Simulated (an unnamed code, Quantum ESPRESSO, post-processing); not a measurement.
# Mo2CO2 MXene, 1 layer in a field-effect set-up, part 5 of 8

Aim: where the induced charge goes and how the bands change when Mo2CO2 MXene, 1 layer is doped by a gate.

Quantum ESPRESSO 7.5; plane-wave DFT, PBE, GBRV ultrasoft pseudopotentials; geometry by the unnamed code with PAW datasets.

So far. Step 7 (SCF with pw.x: charge -0.0158 e against a gate): The run needed 18 iterations to bring the estimated error under 1e-07 Ry. Step 8 (Density by pp.x): The density integrates to 44.016 electrons, as the 44.02 of the input ask.

**11. SCF with pw.x: charge -0.0475 e against a gate**

The input, g2.in:

```
&control
  prefix = 'g2'
  outdir = './out'
  pseudo_dir = './pseudo'
  calculation = 'scf'
  tprnfor = .true.
  tefield = .true.
  dipfield = .true.
  gate = .true.
/
&system
  ibrav = 0
  nat = 5
  ntyp = 3
  ecutwfc = 40
  ecutrho = 200
  occupations = 'smearing'
  smearing = 'fd'
  degauss = 0.004
  edir = 3
  emaxpos = 0.206711
  eopreg = 0.01
  eamp = 0.0
  zgate = 0.218711
  block = .true.
  block_1 = 0.143293
  block_2 = 0.294128
  block_height = 2.0
  tot_charge = -0.0475
  nbnd = 28
/
&electrons
  conv_thr = 1e-07
  mixing_beta = 0.4
  electron_maxstep = 120
  mixing_mode = 'local-TF'
  startingpot = 'file'
/
ATOMIC_SPECIES
  O   15.9990  o_pbe_v1.2.uspp.F.UPF
  Mo  95.9500  mo_pbe_v1.uspp.F.UPF
  C   12.0110  c_pbe_v1.2.uspp.F.UPF
CELL_PARAMETERS angstrom
  3.09197531164812 0.00000000000000 -0.00000000000000
  -1.54598765582406 2.67772916776157 -0.00000000000000
  -0.00000000000000 -0.00000000000000 26.51903931870000
ATOMIC_POSITIONS crystal
  O   0.333333333333 0.666666666667 0.415662055325
  Mo  0.666666666667 0.333333333333 0.457851865078
  C   -0.000000000000 -0.000000000000 0.500000000714
  Mo  0.333333333333 0.666666666667 0.542148131529
  O   0.666666666667 0.333333333333 0.584337947354
K_POINTS automatic
  12 12 1 0 0 0
```

Run with:

```sh
> cp -r out/g1.save out/g2.save
> OMP_NUM_THREADS=1 mpirun -n 4 pw.x -nk 4 -in g2.in > g2.out
```

The program printed:

```text
[banner, memory and clock lines left out]
Program PWSCF v.7.5 starts
[...]
Message from routine setup:
[...]
number of electrons       =        44.05
     number of Kohn-Sham states=           28
     kinetic-energy cutoff     =      40.0000  Ry
     charge density cutoff     =     200.0000  Ry
[...]
number of k points=    19  Fermi-Dirac smearing, width (Ry)=  0.0040
[...]
Dense  grid:    70743 G-vectors     FFT dimensions: (  27,  27, 225)
[...]
The initial density is read from file :
[...]
negative rho (up, down):  5.966E-03 0.000E+00
[...]
Starting wfcs are   38 randomized atomic wfcs
[...]
negative rho (up, down):  6.713E-03 0.000E+00
[...]
estimated scf accuracy    <       0.73683124 Ry
[...]
negative rho (up, down):  7.984E-03 0.000E+00
[...]
estimated scf accuracy    <       0.05395702 Ry
[...]
negative rho (up, down):  1.071E-02 0.000E+00
[...]
estimated scf accuracy    <       0.02046722 Ry
[...]
negative rho (up, down):  1.169E-02 0.000E+00
[...]
estimated scf accuracy    <       0.00214481 Ry
[...]
negative rho (up, down):  1.077E-02 0.000E+00
[...]
estimated scf accuracy    <       0.00060024 Ry
[...]
negative rho (up, down):  9.386E-03 0.000E+00
[...]
estimated scf accuracy    <       0.00049448 Ry
[...]
negative rho (up, down):  8.205E-03 0.000E+00
[...]
estimated scf accuracy    <       0.00015760 Ry
[...]
negative rho (up, down):  7.926E-03 0.000E+00
[...]
estimated scf accuracy    <       0.00012484 Ry
[...]
negative rho (up, down):  7.361E-03 0.000E+00
[...]
estimated scf accuracy    <       0.00008310 Ry
[...]
negative rho (up, down):  7.027E-03 0.000E+00
[...]
estimated scf accuracy    <       0.00004686 Ry
[...]
negative rho (up, down):  6.714E-03 0.000E+00
[...]
estimated scf accuracy    <       0.00002083 Ry
[...]
negative rho (up, down):  6.356E-03 0.000E+00
[...]
estimated scf accuracy    <       0.00002376 Ry
[...]
negative rho (up, down):  6.219E-03 0.000E+00
[...]
estimated scf accuracy    <       0.00000761 Ry
[...]
negative rho (up, down):  6.126E-03 0.000E+00
[...]
estimated scf accuracy    <       0.00000842 Ry
[...]
negative rho (up, down):  6.037E-03 0.000E+00
[...]
estimated scf accuracy    <       0.00000351 Ry
[...]
negative rho (up, down):  5.995E-03 0.000E+00
[...]
estimated scf accuracy    <       0.00000218 Ry
[...]
negative rho (up, down):  5.972E-03 0.000E+00
[...]
estimated scf accuracy    <       0.00000096 Ry
[...]
negative rho (up, down):  5.949E-03 0.000E+00
[...]
estimated scf accuracy    <       0.00000053 Ry
[...]
negative rho (up, down):  5.935E-03 0.000E+00
[...]
estimated scf accuracy    <       0.00000012 Ry
[...]
negative rho (up, down):  5.913E-03 0.000E+00
[...]
Total length         49.6126 bohr
[...]
estimated scf accuracy    <       0.00000011 Ry
[...]
negative rho (up, down):  5.896E-03 0.000E+00
[...]
Computed dipole along edir(3) :
[...]
Dipole               -0.4217 Ry au,         -1.0719 Debye
        Dipole field         -0.0036 Ry au,
        Potential amp.        0.3549 Ry
        Total length         49.6126 bohr
[...]
the Fermi energy is    -0.4046 ev
!    total energy              =    -362.23771238 Ry
     estimated scf accuracy    <       0.00000003 Ry
     smearing contrib. (-TS)   =      -0.00144980 Ry
     internal energy E=F+TS    =    -362.23626258 Ry
[...]
one-electron contribution =   -4447.08063567 Ry
     hartree contribution      =    2224.76325248 Ry
     xc contribution           =     -56.88116311 Ry
     ewald contribution        =    1925.81560906 Ry
     electric field correction =       0.00150842 Ry
     gate field correction     =      -8.85483376 Ry
     convergence has been achieved in  21 iterations
     negative rho (up, down):  5.896E-03 0.000E+00
[...]
Total force =     0.018268     Total SCF correction =     0.000757
[...]
```

Hardware: 4 MPI ranks of Arm Neoverse V2, shared host.

Read from the output:

- Fermi energy: -0.4046 eV

**12. Valence density**

The input, g2.rho.in:

```
&inputpp
  prefix = 'g2'
  outdir = './out'
  filplot = 'g2.rho.dat'
  plot_num = 0
/
```

Run with:

```sh
> OMP_NUM_THREADS=1 mpirun -n 4 pp.x -in g2.rho.in > g2.rho.out
```

Read from the output:

```
electrons by integration : 44.05 e
```

**13. Electrostatic potential**

plot_num = 11 writes the bare and Hartree potential. It leaves out exchange and correlation, which fade slowly, so it flattens close to the surface.

The input, g2.pot.in:

```
&inputpp
  prefix = 'g2'
  outdir = './out'
  filplot = 'g2.pot.dat'
  plot_num = 11
/
```

Run with:

```sh
> OMP_NUM_THREADS=1 mpirun -n 4 pp.x -in g2.pot.in > g2.pot.out
```

**14. Bands along a path: charge -0.0475 e against a gate**

The input, g2.bands.in:

```
&control
  prefix = 'g2.bands'
  outdir = './out'
  pseudo_dir = './pseudo'
  calculation = 'bands'
  tefield = .true.
  dipfield = .true.
  gate = .true.
/
&system
  ibrav = 0
  nat = 5
  ntyp = 3
  ecutwfc = 40
  ecutrho = 200
  occupations = 'smearing'
  smearing = 'fd'
  degauss = 0.004
  edir = 3
  emaxpos = 0.206711
  eopreg = 0.01
  eamp = 0.0
  zgate = 0.218711
  block = .true.
  block_1 = 0.143293
  block_2 = 0.294128
  block_height = 2.0
  tot_charge = -0.0475
  nbnd = 28
/
&electrons
  conv_thr = 1e-07
  mixing_beta = 0.4
  electron_maxstep = 120
  mixing_mode = 'local-TF'
/
ATOMIC_SPECIES
  O   15.9990  o_pbe_v1.2.uspp.F.UPF
  Mo  95.9500  mo_pbe_v1.uspp.F.UPF
  C   12.0110  c_pbe_v1.2.uspp.F.UPF
CELL_PARAMETERS angstrom
  3.09197531164812 0.00000000000000 -0.00000000000000
  -1.54598765582406 2.67772916776157 -0.00000000000000
  -0.00000000000000 -0.00000000000000 26.51903931870000
ATOMIC_POSITIONS crystal
  O   0.333333333333 0.666666666667 0.415662055325
  Mo  0.666666666667 0.333333333333 0.457851865078
  C   -0.000000000000 -0.000000000000 0.500000000714
  Mo  0.333333333333 0.666666666667 0.542148131529
  O   0.666666666667 0.333333333333 0.584337947354
K_POINTS crystal_b
4
  0.0000000000 0.0000000000 0.0000000000 14
  0.5000000000 0.0000000000 0.0000000000 14
  0.3333333333 0.3333333333 0.0000000000 14
  0.0000000000 0.0000000000 0.0000000000 1
```

Run with:

```sh
> cp -r out/g2.save out/g2.bands.save
> cp out/g2.xml out/g2.bands.xml
> OMP_NUM_THREADS=1 mpirun -n 4 pw.x -nk 4 -in g2.bands.in > g2.bands.out
```

The program printed:

```text
[banner, memory and clock lines left out]
Program PWSCF v.7.5 starts
[citation notice left out]

[...]
Message from routine setup:
[...]
bravais-lattice index     =            0
     lattice parameter (alat)  =       5.8430  a.u.
     unit-cell volume          =    1481.6890 (a.u.)^3
     number of atoms/cell      =            5
     number of atomic types    =            3
     number of electrons       =        44.05
     number of Kohn-Sham states=           28
     kinetic-energy cutoff     =      40.0000  Ry
     charge density cutoff     =     200.0000  Ry
     Exchange-correlation= SLA  PW   PBE  PBE
                           (   1   4   3   4   0   0   0)

[...]
PseudoPot. # 1 for O  read from file:
     ./pseudo/o_pbe_v1.2.uspp.F.UPF
     Pseudo is Ultrasoft + core correction, Zval =  6.0
     Generated by new atomic code, or converted to UPF format
     Using radial grid of  737 points,  5 beta functions with:
                l(1) =   0
                l(2) =   0
                l(3) =   1
                l(4) =   1
                l(5) =   2
     Q(r) pseudized with  8 coefficients,  rinner =    0.900   0.900   0.900
                                                       0.900   0.900

     PseudoPot. # 2 for Mo read from file:
     ./pseudo/mo_pbe_v1.uspp.F.UPF
     Pseudo is Ultrasoft + core correction, Zval = 14.0
     Generated by new atomic code, or converted to UPF format
     Using radial grid of  889 points,  6 beta functions with:
                l(1) =   0
                l(2) =   0
                l(3) =   1
                l(4) =   1
                l(5) =   2
                l(6) =   2
     Q(r) pseudized with  6 coefficients,  rinner =    1.000   1.000   1.000
                                                       1.000   1.000

     PseudoPot. # 3 for C  read from file:
     ./pseudo/c_pbe_v1.2.uspp.F.UPF
     Pseudo is Ultrasoft + core correction, Zval =  4.0
     Generated by new atomic code, or converted to UPF format
     Using radial grid of  721 points,  4 beta functions with:
                l(1) =   0
                l(2) =   0
                l(3) =   1
                l(4) =   1
     Q(r) pseudized with  8 coefficients,  rinner =    1.100   1.100   1.100

     atomic species   valence    mass     pseudopotential
     O                 6.00    15.99900     O ( 1.00)
     Mo               14.00    95.95000     Mo( 1.00)
     C                 4.00    12.01100     C ( 1.00)

      6 Sym. Ops. (no inversion) found

                                    s                        frac. trans.

      isym =  1     identity

 cryst.   s( 1) = (     1          0          0      )
                  (     0          1          0      )
                  (     0          0          1      )

 cart.    s( 1) = (  1.0000000 -0.0000000  0.0000000 )
                  (  0.0000000  1.0000000  0.0000000 )
                  (  0.0000000  0.0000000  1.0000000 )

      isym =  2     120 deg rotation - cryst. axis [0,0,1]

 cryst.   s( 2) = (     0          1          0      )
                  (    -1         -1          0      )
                  (     0          0          1      )

 cart.    s( 2) = ( -0.5000000 -0.8660254  0.0000000 )
                  (  0.8660254 -0.5000000  0.0000000 )
                  (  0.0000000  0.0000000  1.0000000 )

      isym =  3     120 deg rotation - cryst. axis [0,0,-1]

 cryst.   s( 3) = (    -1         -1          0      )
                  (     1          0          0      )
                  (     0          0          1      )

 cart.    s( 3) = ( -0.5000000  0.8660254  0.0000000 )
                  ( -0.8660254 -0.5000000  0.0000000 )
                  (  0.0000000  0.0000000  1.0000000 )

      isym =  4     inv. 180 deg rotation - cart. axis [1,0,0]

 cryst.   s( 4) = (    -1          0          0      )
                  (     1          1          0      )
                  (     0          0          1      )

 cart.    s( 4) = ( -1.0000000 -0.0000000  0.0000000 )
                  (  0.0000000  1.0000000  0.0000000 )
                  (  0.0000000  0.0000000  1.0000000 )

      isym =  5     inv. 180 deg rotation - cryst. axis [0,1,0]

 cryst.   s( 5) = (     1          1          0      )
                  (     0         -1          0      )
                  (     0          0          1      )

 cart.    s( 5) = (  0.5000000  0.8660254  0.0000000 )
                  (  0.8660254 -0.5000000  0.0000000 )
                  (  0.0000000  0.0000000  1.0000000 )

      isym =  6     inv. 180 deg rotation - cryst. axis [1,1,0]

 cryst.   s( 6) = (     0         -1          0      )
                  (    -1          0          0      )
                  (     0          0          1      )

 cart.    s( 6) = (  0.5000000 -0.8660254  0.0000000 )
                  ( -0.8660254 -0.5000000  0.0000000 )
                  (  0.0000000  0.0000000  1.0000000 )

[...]
number of k points=    43  Fermi-Dirac smearing, width (Ry)=  0.0040
[...]
Dense  grid:    70743 G-vectors     FFT dimensions: (  27,  27, 225)

     Smooth grid:    50739 G-vectors     FFT dimensions: (  24,  24, 216)

     Adding charged plate to compensate the charge of the system - add_gatefield
     see PRB 89, 245406 (2014), works only for 2D systems perpendicular to z
                                i.e. 3rd lattice vector is (0,0,c)

        prefactor of the potential in [Ha a.u.]:    -0.010094
               position of the gate within cell:     0.21871
         ion-gate + gate-gate contribution to the total energy:    -8.854834
                         gate-gate contribution:     0.004005

        Adding potential to prevent charge spilling into region of the gate
        Potential is linearly increased and decreased within the first/last eopreg of block_size
        block_size =  0.15083 in units of unit cell length
        block_height =  2.00000 in Ry

     The potential is recalculated from file :
     ./out/g2.bands.save/charge-density

     negative rho (up, down):  5.896E-03 0.000E+00

     Adding external electric field

     Computed dipole along edir(3) :
        Elec. dipole         -3.9656 Ry au,        -10.0794 Debye
        Ion. dipole          -3.9691 Ry au,        -10.0885 Debye
        Dipole               -0.4217 Ry au,         -1.0719 Debye
        Dipole field         -0.0036 Ry au,

        Potential amp.        0.3549 Ry
        Total length         49.6126 bohr

     Starting wfcs are   38 randomized atomic wfcs

     Band Structure Calculation
     Davidson diagonalization with overlap

     Computing kpt #:     1  of    11 on this pool

     Computing kpt #:     2  of    11 on this pool

     Computing kpt #:     3  of    11 on this pool

     Computing kpt #:     4  of    11 on this pool

     Computing kpt #:     5  of    11 on this pool

     Computing kpt #:     6  of    11 on this pool

     Computing kpt #:     7  of    11 on this pool

     Computing kpt #:     8  of    11 on this pool

     Computing kpt #:     9  of    11 on this pool

     Computing kpt #:    10  of    11 on this pool

     Computing kpt #:    11  of    11 on this pool

     ethr =  2.27E-10,  avg # of iterations = 32.3

     End of band structure calculation

          k = 0.0000 0.0000 0.0000 (  6311 PWs)   bands (ev):

   -62.9422 -62.8346 -37.3401 -36.7831 -36.7831 -36.7403 -36.6877 -36.6877
   -19.3978 -19.2038 -13.0004  -8.1904  -7.2713  -7.2713  -5.5366  -5.5366
    -5.1416  -2.8434  -2.7214  -2.7214  -2.6806  -2.6806  -1.0060  -0.1025
    -0.1025   1.4519   1.5212   1.5212

          k = 0.0357 0.0206 0.0000 (  6287 PWs)   bands (ev):

   -62.9412 -62.8342 -37.3378 -36.7997 -36.7856 -36.7313 -36.6939 -36.6882
   -19.3896 -19.1988 -13.0042  -8.1678  -7.2684  -7.2540  -5.5785  -5.5273
    -5.1123  -3.0703  -3.0239  -2.8093  -2.4202  -2.3775  -1.0075  -0.0869
    -0.0707   1.4701   1.5032   1.5284

[...]
```

Read from the output:

| Item | Value |
| --- | --- |
| valence top, on the run's zero | -0.1100 eV |
| conduction bottom, on the run's zero | -1.008 eV |

Band numbers count within the set of bands kept for display. Electronic bands along the path, in eV, zero at the Fermi level; # counts the bands kept:

```tsv
point	#8	#9	#10	#11	#12	#13	#14	#15
Γ	-2.32	-2.32	-2.28	-2.28	-0.60	0.30	0.30	1.86
halfway	-3.71	-2.86	-1.98	-0.66	0.40	0.76	1.26	1.77
M	-3.16	-2.80	-2.25	0.29	0.30	1.20	1.29	1.80
halfway	-4.03	-3.15	-1.51	0.05	0.07	1.30	1.42	1.96
K	-4.05	-4.00	-0.60	-0.48	-0.48	1.46	1.48	2.10
halfway	-3.80	-3.02	-1.59	-0.86	0.64	1.04	1.33	1.71
Γ	-2.32	-2.32	-2.28	-2.28	-0.60	0.30	0.30	1.86
```

By band count these two levels touch or overlap: there is no gap, and they are no band edges.

**15. Induced charge**

The planar mean oscillates, so the rows of the table below give means over windows of 1 Å about each position, cut where the curve ends. Its maxima inside the range that stand out by 2 % of the span (Å: e/Å³): 10.4: 0.00384, 11.2: 0.00223, 12.1: 0.00121, 12.8: 3.2e-4, 14.4: 3.8e-4, 15.2: -3.1e-6. Its minima: 11.0: 0.00171, 11.8: -2.7e-4, 12.5: -2.0e-4, 13.9: -2.1e-4, 14.7: -1.3e-4, 15.6: -8.6e-5.

The planar mean by z; means over each step:

```tsv
z (Å)	planar mean (e/Å³)
6	-1.1e-7
7	-1.5e-6
8	2.8e-5
9	4.4e-4
10	0.00263
11	0.00215
12	4.0e-4
13	1.8e-4
14	-1.7e-5
15	-3.2e-5
16	-2.8e-5
17	7.8e-7
18	5.2e-8
```

The running integral, electrons below z by z:

```tsv
z (Å)	running integral, electrons below z (e/Å²)
7	-5.8e-7
8	1.5e-6
9	1.5e-4
10	0.00152
11	0.00444
12	0.00538
13	0.00574
14	0.00572
15	0.00578
16	0.00574
17	0.00574
18	0.00574
19	0.00574
20	0.00574
21	0.00574
22	0.00574
23	0.00574
24	0.00574
25	0.00574
26	0.00574
```

[end of part 5 of 8]

[Logs are printed without paths, hosts, clocks, repeated set-up lines and the standing remarks that a program may print on its own settings, such as how far it seeks lower states.]

[Hosts, paths, dates, database ids (printed as entryN), source tags and the programs' standing remarks are cut or masked in the printed files.]

[Maps of the electrostatic potential energy from the unnamed code leave out the sawtooth potential of an applied field or a dipole correction, so their vacuum need not be flat; planar profiles and work functions include it.]
